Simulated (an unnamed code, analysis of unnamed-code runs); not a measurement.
# Li2O (Fm-3m): the host for defect calculations, part 2 of 2

Aim: the runs on the perfect crystal Li2O (Fm-3m) that a defect calculation needs first.

unnamed code; plane-wave PAW DFT, LDA; relaxation of the defect-free supercell from its symmetric sites (the session's first sound run).

So far: Starting point; Defect free supercell relaxed from its symmetric sites.

## Step 3: Defect free supercell relaxed from displaced atoms

This step: plane-wave PAW DFT, LDA; relaxation of the defect-free supercell from random displacements, a test of the host's stability (unnamed code).

Contents of pristine.rattled/input.yaml:

```yaml
crystal:
  lattice:
    - [-4.4939078773, 4.4939078773, 4.4939078773]
    - [4.4939078773, -4.4939078773, 4.4939078773]
    - [4.4939078773, 4.4939078773, -4.4939078773]
  atoms:
    - { symbol: Li, position: [0.0, 0.0, 0.25] }
    - { symbol: Li, position: [0.0, 0.25, 0.0] }
    - { symbol: Li, position: [0.0, 0.5, 0.75] }
    - { symbol: Li, position: [0.0, 0.75, 0.5] }
    - { symbol: Li, position: [0.25, 0.0, 0.0] }
    - { symbol: Li, position: [0.25, 0.25, 0.75] }
    - { symbol: Li, position: [0.25, 0.5, 0.5] }
    - { symbol: Li, position: [0.25, 0.75, 0.25] }
    - { symbol: Li, position: [0.5, 0.0, 0.75] }
    - { symbol: Li, position: [0.5, 0.25, 0.5] }
    - { symbol: Li, position: [0.5, 0.5, 0.25] }
    - { symbol: Li, position: [0.5, 0.75, 0.0] }
    - { symbol: Li, position: [0.75, 0.0, 0.5] }
    - { symbol: Li, position: [0.75, 0.25, 0.25] }
    - { symbol: Li, position: [0.75, 0.5, 0.0] }
    - { symbol: Li, position: [0.75, 0.75, 0.75] }
    - { symbol: Li, position: [0.0, 0.0, 0.75] }
    - { symbol: Li, position: [0.0, 0.25, 0.5] }
    - { symbol: Li, position: [0.0, 0.5, 0.25] }
    - { symbol: Li, position: [0.0, 0.75, 0.0] }
    - { symbol: Li, position: [0.25, 0.0, 0.5] }
    - { symbol: Li, position: [0.25, 0.25, 0.25] }
    - { symbol: Li, position: [0.25, 0.5, 0.0] }
    - { symbol: Li, position: [0.25, 0.75, 0.75] }
    - { symbol: Li, position: [0.5, 0.0, 0.25] }
    - { symbol: Li, position: [0.5, 0.25, 0.0] }
    - { symbol: Li, position: [0.5, 0.5, 0.75] }
    - { symbol: Li, position: [0.5, 0.75, 0.5] }
    - { symbol: Li, position: [0.75, 0.0, 0.0] }
    - { symbol: Li, position: [0.75, 0.25, 0.75] }
    - { symbol: Li, position: [0.75, 0.5, 0.5] }
    - { symbol: Li, position: [0.75, 0.75, 0.25] }
    - { symbol: O, position: [0.0, 0.0, 0.0] }
    - { symbol: O, position: [0.0, 0.25, 0.75] }
    - { symbol: O, position: [0.0, 0.5, 0.5] }
    - { symbol: O, position: [0.0, 0.75, 0.25] }
    - { symbol: O, position: [0.25, 0.0, 0.75] }
    - { symbol: O, position: [0.25, 0.25, 0.5] }
    - { symbol: O, position: [0.25, 0.5, 0.25] }
    - { symbol: O, position: [0.25, 0.75, 0.0] }
    - { symbol: O, position: [0.5, 0.0, 0.5] }
    - { symbol: O, position: [0.5, 0.25, 0.25] }
    - { symbol: O, position: [0.5, 0.5, 0.0] }
    - { symbol: O, position: [0.5, 0.75, 0.75] }
    - { symbol: O, position: [0.75, 0.0, 0.25] }
    - { symbol: O, position: [0.75, 0.25, 0.0] }
    - { symbol: O, position: [0.75, 0.5, 0.75] }
    - { symbol: O, position: [0.75, 0.75, 0.5] }
basis:
  ecutwfc: 420
  xc_grid: 2
hamiltonian:
  xc: lda
kpoints:
  mp_grid: { grid: [1, 1, 1] }
scf:
  occupations: { method: fermi_dirac, width: 0.01 }
  max_iter: 80
output:
  forces: true
relax:
  f_tol: 0.01
  max_steps: 120
  random_displacement: { amplitude: 0.08, seed: 57 }
checkpoint:
  write: "../pristine.rattled.run"
  compress: false
  write_wavefunctions: false
  write_every: 100000
```

On the command line:

```
$ dft run input.yaml --threads 4 --pin off --max-ram 7536MiB --backend cpu --events-out ev --progress --plain --runs-dir out
```

Numbers of over 12 decimals in the logs are rounded to 6 here.

The log of the run:

```text
[...]
Crystal: 48 atoms, lattice volume = 363.022 Å³
Basis set: ecut = 420 eV, 7011 PW (Γ), exchange–correlation on 108×108×108 points (8 copies of the dense FFT grid, shifted against one another)
Bands: 144, of which v1, the nominal top of the filled ones, is band 96 counted from 1 (95 counted from 0)
Symmetry: 1 space group operations
k-points: 1
[...]
SCF iter   1: F=—  HF=-15389.295087 eV  |F-HF|=—  |Δ(HF+E_count)|=         —  Δρ=1.49e-2  dr2=6.51e-1  ethr=1.77e-3  ⟨swp⟩=5.0  Hψ=562  notcnv=0  defer=32
[...]
SCF iter   6: F=-15388.953644 eV  HF=-15388.953645 eV  |F-HF|=5.47e-7  |Δ(HF+E_count)|=   2.44e-6  Δρ=1.44e-5  dr2=6.90e-7  ethr=1.30e-9  ⟨swp⟩=4.0  Hψ=344  notcnv=0
SCF 1 converged in 6 iterations: F = -15388.953644 eV  dr2 = 6.90e-7
[...]
relax step   1: F+E_penalty+E_count = -15388.95364423 eV  Δ(F+E_penalty+E_count) = +0.000e0 eV  max|allowed force component| = 1.186e0 eV/Å  Δτ_max = 0.0000 Å  (6 SCF iters, dr2 threshold 2.50e-6 eV, accepted)
[... the SCF cycles and remarks between the steps are left out from here to the last step ...]
relax step   2: F+E_penalty+E_count = -15389.63306302 eV  Δ(F+E_penalty+E_count) = -6.794e-1 eV  max|allowed force component| = 5.727e-1 eV/Å  Δτ_max = 0.0437 Å  (6 SCF iters, dr2 threshold 8.80e-5 eV, accepted)
relax step   3: F+E_penalty+E_count = -15390.15510932 eV  Δ(F+E_penalty+E_count) = -5.220e-1 eV  max|allowed force component| = 9.890e-3 eV/Å  Δτ_max = 0.0808 Å  (6 SCF iters, dr2 threshold 2.05e-5 eV, accepted)
iter 1 solved again at ethr=3.00e-10 eV; its pass at ethr=3.10e-3 eV (dr2=5.76e-7 eV) is discarded
[...]
SCF iter   7: F=-15390.155110 eV  HF=-15390.155110 eV  |F-HF|=0.00e0  |Δ(HF+E_count)|=  1.82e-12  Δρ=4.09e-9  dr2=7.33e-14  ethr=1.00e-12  ⟨swp⟩=1.0  Hψ=248  notcnv=0
SCF 4 converged in 7 iterations: F = -15390.155110 eV  dr2 = 7.33e-14
relax step   4: F+E_penalty+E_count = -15390.15510954 eV  Δ(F+E_penalty+E_count) = -2.203e-7 eV  max|allowed force component| = 9.863e-3 eV/Å  Δτ_max = 0.0000 Å  (7 SCF iters, accepted)
SCF converged after 7 iterations
Free energy (F): -15390.155110 eV
[...]
Internal energy: -15390.155110 eV  (E = F + TS)
E sigma→0 (E₀):  -15390.155110 eV
Fermi energy:    5.645303 eV
[...]
--- Forces (eV/Å), atoms counted from 1 ---
  atom   1  Li    -0.00039003     0.00136178    -0.00276884
  atom   2  Li    -0.00191224    -0.00482922     0.00150398
  atom   3  Li     0.00159794     0.00077669     0.00106991
  atom   4  Li    -0.00180218    -0.00353935     0.00280326
  atom   5  Li    -0.00235672    -0.00078218    -0.00148936
  atom   6  Li     0.00051404    -0.00068022    -0.00044683
  atom   7  Li    -0.00142833    -0.00051831    -0.00398840
  atom   8  Li     0.00155681     0.00761524    -0.00024661
  atom   9  Li    -0.00345731    -0.00144417     0.00016596
  atom  10  Li     0.00025594    -0.00118782    -0.00127231
  atom  11  Li    -0.00679849    -0.00106450    -0.00073952
  atom  12  Li     0.00183628    -0.00028531     0.00599450
  atom  13  Li     0.00021569    -0.00186161    -0.00442046
  atom  14  Li     0.00333973     0.00398184     0.00082594
  atom  15  Li     0.00287283     0.00318658     0.00026943
  atom  16  Li     0.00836318     0.00442932     0.00202527
  atom  17  Li    -0.00327084    -0.00419483     0.00108411
  atom  18  Li    -0.00303490    -0.00057737    -0.00441799
  atom  19  Li     0.00120301    -0.00100783    -0.00079506
  atom  20  Li     0.00186000     0.00693130     0.00162546
  atom  21  Li    -0.00016262    -0.00239552    -0.00310007
  atom  22  Li     0.00141029    -0.00457679    -0.00291761
  atom  23  Li    -0.00022879    -0.00153968     0.00174144
  atom  24  Li    -0.00137090    -0.00293836     0.00409155
  atom  25  Li     0.00091501     0.00267665    -0.00107706
  atom  26  Li    -0.00740134     0.00162525    -0.00129763
  atom  27  Li     0.00002940     0.00018645     0.00371895
  atom  28  Li    -0.00371796     0.00449314    -0.00235455
  atom  29  Li     0.00986281     0.00084718     0.00668588
  atom  30  Li    -0.00284016    -0.00169962     0.00170929
  atom  31  Li     0.00977076     0.00181936     0.00175047
  atom  32  Li     0.00392280    -0.00339090    -0.00111122
  atom  33  O     -0.00136454    -0.00034190     0.00009596
  atom  34  O      0.00122077    -0.00070363     0.00135085
  atom  35  O      0.00120656     0.00235206     0.00117046
  atom  36  O      0.00365791     0.00021322     0.00119834
  atom  37  O     -0.00052536    -0.00214458    -0.00207507
  atom  38  O     -0.00379039    -0.00048438     0.00059701
  atom  39  O      0.00035203    -0.00080057     0.00166741
  atom  40  O     -0.00082565     0.00092016    -0.00316058
  atom  41  O     -0.00016876     0.00189573    -0.00240126
  atom  42  O     -0.00228767     0.00000134    -0.00189712
  atom  43  O     -0.00287686    -0.00098138     0.00010023
  atom  44  O     -0.00019218    -0.00310898    -0.00069397
  atom  45  O     -0.00035079     0.00211698     0.00007033
  atom  46  O      0.00073940     0.00241652    -0.00334553
  atom  47  O     -0.00187223    -0.00039834    -0.00174643
  atom  48  O     -0.00227596    -0.00236940     0.00444755
  max |Σ_I F_I| component: 2.74e-8 eV/Å
--- Relaxed structure (4 steps of the walk, 4 accepted, 0 SCFs on fresh bases) ---
  F+E_penalty+E_count = -15390.15510954 eV   max|allowed force component| = 9.863e-3 eV/Å
  atoms:
    - { symbol: Li, position: [0.001487, 0.001897, 0.250880] }
    - { symbol: Li, position: [0.001397, 0.251713, 0.001141] }
    - { symbol: Li, position: [0.001285, 0.501644, 0.750808] }
    - { symbol: Li, position: [0.001502, 0.751845, 0.501101] }
    - { symbol: Li, position: [0.251481, 0.001858, 0.000972] }
    - { symbol: Li, position: [0.251329, 0.251691, 0.750863] }
    - { symbol: Li, position: [0.251568, 0.501982, 0.500892] }
    - { symbol: Li, position: [0.251083, 0.751781, 0.250495] }
    - { symbol: Li, position: [0.501382, 0.001980, 0.751176] }
    - { symbol: Li, position: [0.501541, 0.251838, 0.500976] }
    - { symbol: Li, position: [0.501486, 0.502208, 0.251262] }
    - { symbol: Li, position: [0.501234, 0.751528, 0.000932] }
    - { symbol: Li, position: [0.751653, 0.001886, 0.500854] }
    - { symbol: Li, position: [0.751314, 0.251411, 0.250392] }
    - { symbol: Li, position: [0.751321, 0.501645, 0.000671] }
    - { symbol: Li, position: [0.751022, 0.751215, 0.750158] }
    - { symbol: Li, position: [0.001432, 0.001827, 0.751135] }
    - { symbol: Li, position: [0.001560, 0.251999, 0.500897] }
    - { symbol: Li, position: [0.001407, 0.501839, 0.250888] }
    - { symbol: Li, position: [0.001038, 0.751703, 0.000503] }
    - { symbol: Li, position: [0.251520, 0.001829, 0.500915] }
    - { symbol: Li, position: [0.251653, 0.251872, 0.251030] }
    - { symbol: Li, position: [0.251263, 0.501610, 0.000902] }
    - { symbol: Li, position: [0.251381, 0.751693, 0.751011] }
    - { symbol: Li, position: [0.501434, 0.001804, 0.250838] }
    - { symbol: Li, position: [0.501388, 0.252166, 0.001168] }
    - { symbol: Li, position: [0.501248, 0.501671, 0.750876] }
    - { symbol: Li, position: [0.501287, 0.752225, 0.500881] }
    - { symbol: Li, position: [0.751141, 0.001065, 0.000405] }
    - { symbol: Li, position: [0.751422, 0.251660, 0.750940] }
    - { symbol: Li, position: [0.751351, 0.501311, 0.500387] }
    - { symbol: Li, position: [0.751604, 0.751704, 0.250857] }
    - { symbol: O, position: [0.001379, 0.001720, 0.000858] }
    - { symbol: O, position: [0.001414, 0.251735, 0.750916] }
    - { symbol: O, position: [0.001357, 0.501697, 0.500770] }
    - { symbol: O, position: [0.001361, 0.751718, 0.250775] }
    - { symbol: O, position: [0.251475, 0.001854, 0.751005] }
    - { symbol: O, position: [0.251454, 0.251859, 0.500965] }
    - { symbol: O, position: [0.251389, 0.501837, 0.250924] }
    - { symbol: O, position: [0.251325, 0.751762, 0.000799] }
    - { symbol: O, position: [0.501400, 0.001862, 0.500826] }
    - { symbol: O, position: [0.501444, 0.251851, 0.250895] }
    - { symbol: O, position: [0.501382, 0.501820, 0.000980] }
    - { symbol: O, position: [0.501355, 0.751705, 0.750846] }
    - { symbol: O, position: [0.751382, 0.001703, 0.250770] }
    - { symbol: O, position: [0.751361, 0.251738, 0.000791] }
    - { symbol: O, position: [0.751339, 0.501688, 0.750758] }
    - { symbol: O, position: [0.751401, 0.751763, 0.500918] }
```

It took 1.8 s on 4 threads of AMD EPYC 9R45, shared host; peak memory 0.52 GiB.

The steps of the relaxation:

| step | energy less that of the first step (eV) | largest force component (eV/Å) |
| --- | --- | --- |
| 1 | 0.0000 | 1.1865 |
| 2 | -0.6794 | 0.5727 |
| 3 | -1.2015 | 0.0099 |
| 4 | -1.2015 | 0.0099 |

The relaxation ends 25 meV an atom lower than the displaced start, with a largest force component of 0.0099 eV/Å.

## Step 4: Outcome

* supercell relaxed in its symmetry less the displaced and relaxed one: 0.000 eV

**Reading.** The energy fell by 1.201 eV from the randomly displaced start; the atoms end within 0.005 Å of the sites as typed, once the mean shift is taken out. The displaced cell ends within 0.01 eV of the symmetric one relaxed in its symmetry, so no lower structure shows in this supercell. All at zero temperature.

[Logs are printed without paths, hosts, clocks, repeated set-up lines and the standing remarks that a program may print on its own settings, such as how far it seeks lower states.]

[Hosts, paths, dates, database ids (printed as entryN), source tags and the programs' standing remarks are cut or masked in the printed files.]

[Runs of the host that timed out are not shown.]

[For some hosts the program warned that the k-mesh of the response run may be too coarse for force constants and the static dielectric constant; such warnings are not always shown.]
